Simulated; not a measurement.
# Metal on semiconductor: SiC/AlN/TiB2, part 3 of 5

Wanted: barrier heights, local density of states and T(E) for SiC/AlN/TiB2. The semiconductor is SiC zinc blende(111), undoped, with its far face capped by hydrogen, and the metal is TiB2 AlB2(0001), with AlN wurtzite(0001) between them (whole bilayers). After relaxation the nearest pair at the metal is Ti–Al at 2.93 Å, at a slant. The common net has a side of 3.097 Å, which strains the semiconductor by +0.0 %, the layer between by -1.1 % and the metal by +2.2 %, against typed lattice constants near PBE's. The first steps treat the bulk crystals alone.

PBE DFT, plane waves, PAW files (the session's first sound run).

So far. Step 4 (Relaxation): The largest force component on a free atom ends at 0.026 eV/Å. At one or more of this run's solves the program warned of density in the dipole ramp over its bound, where dipole, forces and levels can be off.

## 5. The contact's transmission, atomic planes in the barrier 4, gap between the electrodes 7.38 Å

This step: PBE DFT, plane waves, PAW files; ballistic transmission by layer matching between semi-infinite leads.

System of this step: SiC/AlN/TiB2. The cell holds 37 atoms: 7 C, 7 Si, 2 N, 2 Al, 6 Ti, 12 B and 1 H. Cell: a = 3.097 Å, b = 3.097 Å, c = 55.766 Å, α = 90.0°, β = 90.0°, γ = 120.0°. Regions: left electrode, 14 atoms (7 C and 7 Si); barrier, 4 atoms (2 N and 2 Al); right electrode, 18 atoms (6 Ti and 12 B). Vacuum lies along c.

The semiconductor is one lead and the metal the other. The lead's open channels mark its band edges against the Fermi level.

The input, input.yaml:

```yaml
crystal:
  lattice:
    - [3.097, 0.0, 0.0]
    - [-1.5485, 2.6820806755, 0.0]
    - [0.0, 0.0, 55.7658759431]
  atoms:
    - { symbol: C, position: [0.66666667, 0.33333333, 0.1452501169] }
    - { symbol: Si, position: [0.0, 0.0, 0.1565851731] }
    - { symbol: C, position: [0.0, 0.0, 0.1905945572] }
    - { symbol: Si, position: [0.33333333, 0.66666667, 0.2019296133] }
    - { symbol: C, position: [0.33333333, 0.66666667, 0.2359389974] }
    - { symbol: Si, position: [0.66666667, 0.33333333, 0.2472740536] }
    - { symbol: C, position: [0.66666667, 0.33333333, 0.2812834377] }
    - { symbol: Si, position: [0.0, 0.0, 0.2926184939] }
    - { symbol: C, position: [0.0, 0.0, 0.326627878] }
    - { symbol: Si, position: [0.33333333, 0.66666667, 0.3379629341] }
    - { symbol: C, position: [0.33333333, 0.66666667, 0.3719723183] }
    - { symbol: Si, position: [0.66666667, 0.33333333, 0.3833073744] }
    - { symbol: C, position: [0.66666667, 0.33333333, 0.4176184679] }
    - { symbol: Si, position: [0.0, 0.0, 0.4280759844] }
    - { symbol: "N", position: [0.0, 0.0, 0.4606310828] }
    - { symbol: Al, position: [0.33333333, 0.66666667, 0.4726733715] }
    - { symbol: "N", position: [0.33333333, 0.66666667, 0.5061953186] }
    - { symbol: Al, position: [0.0, 0.0, 0.5187773669] }
    - { symbol: Ti, position: [0.33333333, 0.66666667, 0.5604520188] }
    - { symbol: B, position: [0.66666667, 0.33333333, 0.5876627449] }
    - { symbol: B, position: [0.0, 0.0, 0.5878277176] }
    - { symbol: Ti, position: [0.33333333, 0.66666667, 0.616762549] }
    - { symbol: B, position: [0.66666667, 0.33333333, 0.6453972888] }
    - { symbol: B, position: [0.0, 0.0, 0.6453972888] }
    - { symbol: Ti, position: [0.33333333, 0.66666667, 0.6740320287] }
    - { symbol: B, position: [0.66666667, 0.33333333, 0.7026667685] }
    - { symbol: B, position: [0.0, 0.0, 0.7026667685] }
    - { symbol: Ti, position: [0.33333333, 0.66666667, 0.7313015084] }
    - { symbol: B, position: [0.66666667, 0.33333333, 0.7599362482] }
    - { symbol: B, position: [0.0, 0.0, 0.7599362482] }
    - { symbol: Ti, position: [0.33333333, 0.66666667, 0.7885709881] }
    - { symbol: B, position: [0.66666667, 0.33333333, 0.8172057279] }
    - { symbol: B, position: [0.0, 0.0, 0.8172057279] }
    - { symbol: Ti, position: [0.33333333, 0.66666667, 0.8458404678] }
    - { symbol: B, position: [0.66666667, 0.33333333, 0.8744752076] }
    - { symbol: B, position: [0.0, 0.0, 0.8744752076] }
    - { symbol: H, position: [0.66666667, 0.33333333, 0.1255247924] }
kpoints:
  mp_grid: { grid: [12, 12, 1] }
scf:
  occupations: { method: fermi_dirac, width: 0.1 }
  max_iter: 150
hamiltonian:
  xc: pbe
efield:
  axis: 3
  dipole_correction: true
output:
  transmission:
    kmesh: [18, 18]
    e_range: [-2.5, 2.5]
    de: 0.05
    leads: [[5, 7], [27, 30]]
  dos: { projected: true, e_range: [-6, 5], de: 0.05 }
  write_potential: true
  write_density: true
  volumetric_format: npy
  elf: true
```

Command:

```sh
> dft run input.yaml --threads 4 --pin off --max-ram 16384MiB --backend cpu --events-out ev --progress --plain --runs-dir out
```

Numbers of over 12 decimals in the logs are rounded to 6 here.

The program printed:

```text
[...]
Crystal: 37 atoms, lattice volume = 463.214 Å³
Basis set: ecut = 420 eV, 9019 PW (Γ)
Bands: 128, of which v1, the nominal top of the filled ones, is band 91 counted from 1 (90 counted from 0)
Symmetry: 6 space group operations
[...]
k-points: 19 of 144 (time reversal used)
[...]
SCF iter   1: F=—  HF=-24959.210497 eV  |F-HF|=—  |Δ(HF+E_count)|=         —  Δρ=5.91e-3  dr2=1.51e1  ethr=1.77e-3  p=-0.104 e·Å  D=-4.05e-2 V/Å  ΔV_dip=2.26 eV  dr2_dipole=1.39e1  V_vac-E_F(+/−)=5.93/3.67 eV  ⟨swp⟩=10.4  Hψ=13900  notcnv=0  defer=91
[...]
SCF iter  16: F=-24958.855167 eV  HF=-24958.855167 eV  |F-HF|=4.19e-8  |Δ(HF+E_count)|=   1.62e-8  Δρ=1.86e-6  dr2=4.88e-8  ethr=5.52e-11  p=-0.158 e·Å  D=-6.18e-2 V/Å  ΔV_dip=3.44 eV  dr2_dipole=7.30e-9  V_vac-E_F(+/−)=6.18/2.73 eV  ⟨swp⟩=22.4  Hψ=10860  notcnv=0
[...]
SCF 1 converged in 16 iterations: F = -24958.855167 eV  dr2 = 4.88e-8
[...]
transmission: 152 of 1480 steps passed
transmission: 296 of 1480 steps passed
[...]
transmission: 1480 of 1480 steps passed
WARN: The output density's exchange-correlation potential varies sharply where the density is thin. Do not read a vacuum level from v_tot or v_xc, or from such a field of the output density. On a cell that repeats whose density bears no net charge and no dipole along the vacuum's axis use v_es (v_loc + v_h of the components); under efield.dipole_correction with no amplitude use v_es + v_field, which holds any externa [...]
SCF converged after 16 iterations
Free energy (F): -24958.855167 eV
[...]
Internal energy: -24958.696624 eV  (E = F + TS)
E sigma→0 (E₀):  -24958.775896 eV
Entropy (-TS):   -0.158543 eV (-4.285 meV/atom)
Fermi energy:    8.307471 eV
Dipole field:    D = -0.061694 V/Å  (p = -0.157930 e·Å, saw-weighted, corrected)
Work function:   Φ+ = 6.1729 eV (in doubt: plateau slope 1.2e-2 eV/Å)   Φ− = 2.7337 eV
[...]
--- Band table (eV; the first three rows and the last of 19) ---
  k-point 0: bands = [... 87 lower, 8.3179, 8.3179, 8.4164, 8.4164, 8.7461, 8.8221, 8.8221, 9.0997, ... 33 higher]
  k-point 1: bands = [... 87 lower, 8.3043, 8.3858, 8.5634, 8.6567, 8.7681, 8.9590, 9.0002, 9.1585, ... 33 higher]
  k-point 2: bands = [... 87 lower, 7.8152, 7.8233, 8.1530, 8.7288, 9.0671, 9.1096, 9.2268, 9.3263, ... 33 higher]
  k-point 18: bands = [... 87 lower, 6.6366, 7.2332, 7.8461, 8.6540, 8.6540, 9.9844, 9.9863, 10.0147, ... 33 higher]
--- Transmission ---
  basis      : 73 plane waves across, 40 finite elements along
  points     : 37, standing for a mesh of 18 x 18
  energies   : 101 from -2.500000 to 2.500000 eV about the Fermi level, 0.050000 eV apart; the leads are filled to 0.000000 eV, and channels, transmission and decay are at 0.000000 eV
  crystal 0  : C1Si1, at the sites [5, 7], period 2.5287 Å, over 15.17 Å; its Hamiltonian steps by up to 126.2 meV: too much for a lead, lay more layers or, if its atoms are ordered, name the step of that order
    offset         : up to 0.0000 Å between an atom of the period and one for which it stands
    channels       : 2.777778e-2 a spin
    conductance    : none, the energies end too early or step too widely for 300 K: set another output.transmission.e_range or a lower de, or, where they end at an eighth of basis.ecutwfc, a higher one
    slowest decay  : 0.0639 /Å at (0.4444, 0.0556)
  crystal 1  : B2Ti1, at the sites [27, 30], period 3.1937 Å, over 15.97 Å; its Hamiltonian steps by up to 53.8 meV: too much for a lead, lay more layers or, if its atoms are ordered, name the step of that order
[...]
channels       : 1.574074e-1 a spin
[...]
slowest decay  : 0.0135 /Å at (0.3889, 0.1667)
  junction   : crystal 0 to crystal 1, 16.95 to 39.08 Å
    transmission   : 0.000000e0 a spin
[...]
```

The job ended after 1.9 min (4 threads of Intel Xeon Platinum 8375C at 2.90GHz (Ice Lake), shared host; peak memory 2.3 GiB).

Reading the cycles: dr2 is the Hartree energy of the density residual (eV), the measure of convergence; HF is the Harris–Foulkes estimate of the energy, which meets the free energy F at convergence.

Numbers from this step:

```yaml
free_energy: -24958.8552 eV
fermi_energy: 8.307 eV
level_to_which_the_leads_are_filled: 0 eV from the Fermi level
transmission_at_the_fermi_level_a_spin_zone_mean: 0
channels_of_the_lower_lead: 0.02778
channels_of_the_upper_lead: 0.1574
potential_step_in_the_lower_lead: 126.2 meV
potential_step_in_the_upper_lead: 53.8 meV
```

One spin. Table of transmission, zone mean by energy, zero at the Fermi level:

```
energy (eV)  transmission, zone mean
     -2.400                  0.00242
     -2.200                  0.00166
     -2.000                   8.3e-4
     -1.800                  0.00175
     -1.600                   8.0e-4
     -1.400                        0
     -1.200                        0
     -1.000                        0
     -0.800                        0
     -0.600                        0
     -0.400                        0
     -0.200                        0
      0.000                        0
      0.200                        0
      0.400                        0
      0.600                   4.1e-6
      0.800                   1.7e-4
      1.000                  0.00192
      1.200                   0.0211
      1.250                   0.0527
      1.400                   0.0270
      1.600                   0.0329
      1.800                   0.0337
      2.000                   0.0373
      2.050                   0.0588
      2.200                   0.0475
      2.350                    0.104
      2.400                    0.103
```

One spin. Table of open channels, zone mean by energy, zero at the Fermi level:

```
energy (eV)  lower lead  upper lead
     -2.400       0.769       0.920
     -2.200       0.620       0.790
     -2.000       0.435       0.781
     -1.800       0.287       0.725
     -1.600      0.0648       0.781
     -1.400           0       0.880
     -1.200           0       0.843
     -1.000           0       0.731
     -0.800           0       0.676
     -0.600           0       0.639
     -0.400           0       0.299
     -0.200           0       0.269
      0.000      0.0278       0.157
      0.200      0.0648       0.509
      0.400       0.120       0.694
      0.600       0.176       0.830
      0.800       0.213       0.960
      1.000       0.306        1.03
      1.200       0.343        1.20
      1.400       0.361        1.40
      1.600       0.509        1.56
      1.800       0.565        1.63
      2.000       0.602        1.85
      2.200       0.639        2.02
      2.400       0.843        2.02
```

Projected DOS an atom over height of the atomic layer and energy from the Fermi level. Layers: H C Si C Si C Si C Si C Si C Si C Si N Al N Al Ti B2 Ti B2 Ti B2 Ti B2 Ti B2 Ti B2; projections on atoms miss part of the total, and the computed bands can run out at the top of the range; a column is the mean of 2 neighbouring layers, the last of those left over.

Ten even steps from '_' (0.00 states/eV) to '@' (1.54 states/eV), each cell a mean:
```
..::..............--::::::::::..
..................----------::__
..::::....::::::::++==----==--__
....::::::::..::::**++==++==%%..
__..____......::..**@@@@@@@@@@..
____............__==**%%##%%**..
__________......__++====++++--__
__________________##--------::__
__________________==::::::::..__
__________________..............
__________________::........::==
__________________--::..........
__________________**::::::::::--
..______________..++::::::::::::
....::::....______..--::::::----
::--------::..__....========--..
::----------::..--..----------::
::==----------..==..::::::::::::
::----------------..::::::::::..
::------------====..::::::::..__
::::::::::----====..............
::::::::::::--==::..............
```
Columns: height of the atomic layer (Å) from 7.55 to 48.8 (not evenly spaced); rows upwards: energy from the Fermi level (eV) from -6 to 5.

Valence density in the ca plane at fractional y = 0.000, with atoms of Si and C and N and Al and B within 0.2 Å of it. It is the smooth field of the valence electrons, not physical close to the nuclei.

Ten steps, logarithmic in the rise over the least value, from '0' (0.1 e/Å³) to '9' (3.5 e/Å³), each cell a mean:
```
35689985211210024333345666543345666543346666
44567764212443233333345666543345665443345665
43334543224554322234444555444444555444445555
42112322234554322235554555445544555455544554
43223432234554322234544555445544555445544555
44456653223444333333445565444445565444445555
45678874212332133333345666543345666543345666
25789985211210024333345656543345556543346556
```
Columns run along c (16.0 Å, from fractional 0.43 to 0.72 of the cell), rows up along a (3.1 Å). Atoms in or near the plane, at fractional coordinates: N at (0.46, 0.00), Al at (0.52, 0.00), B at (0.59, 0.00), B at (0.65, 0.00), B at (0.70, 0.00).

ELF in the ca plane at fractional y = 0.000, with atoms of Si and C and N and Al and B within 0.2 Å of it. It is the smooth field of the valence electrons, not physical close to the nuclei.

Ten even steps from '0' (0.02) to '9' (0.92), each cell a mean:
```
34761000010012322279747730010000798535751156
88862013442114675346889731145312685212577775
68742357885235787422577412467743442111257752
34433579996335677310122113577752221121145641
46533468996335787411244212567752331111146651
89852135663124787434788621356633564111367763
67861001221013543268878730122101797423664466
12651000000002213289516740000000798645740047
```
Columns run along c (16.0 Å, from fractional 0.32 to 0.61 of the cell), rows up along a (3.1 Å). Atoms in or near the plane, at fractional coordinates: C at (0.33, 0.00), Si at (0.43, 0.00), N at (0.46, 0.00), Al at (0.52, 0.00), B at (0.59, 0.00).

Electrostatic potential energy in the ca plane at fractional y = 0.000, with atoms of Si and C and N and Al and B within 0.2 Å of it. With pseudopotentials it is smooth inside the atoms' cores, unlike the true potential.

Ten even steps from '0' (-43 eV) to '9' (13 eV), each cell a mean:
```
99999999999999999999830016710289999999999720
99999999999999999999874368876789999998999864
99999999999999999999988889998888999888899988
99999999999999999999999999998777898877899989
99999999999999999999998999998778998877899988
99999999999999999999987678988888999988899886
99999999999999999999851137842589999999999841
99999999999999999999720006600179999999998720
```
Columns run along c (16.0 Å, from fractional 0.01 to 0.29 of the cell; values clipped at the 3rd and 97th percentile), rows up along a (3.1 Å). Atoms in or near the plane, at fractional coordinates: Si at (0.16, 0.00), C at (0.19, 0.00), Si at (0.29, 0.00).

The semiconductor's channels close between -1.55 and -0.15 eV. In the worse lead the potential repeats within 126 meV, which the program flags as too much for a lead, so a field runs through the lead, as a polar stacking gives, or the lead is short. At one or more of this run's solves the program warned of density in the dipole ramp over its bound, where dipole, forces and levels can be off.

(Continued in part 4 of 5.)

[Logs are printed without paths, hosts, clocks, repeated set-up lines and the standing remarks that a program may print on its own settings, such as how far it seeks lower states.]

[Hosts, paths, dates, database ids (printed as entryN), source tags and the programs' standing remarks are cut or masked in the printed files.]
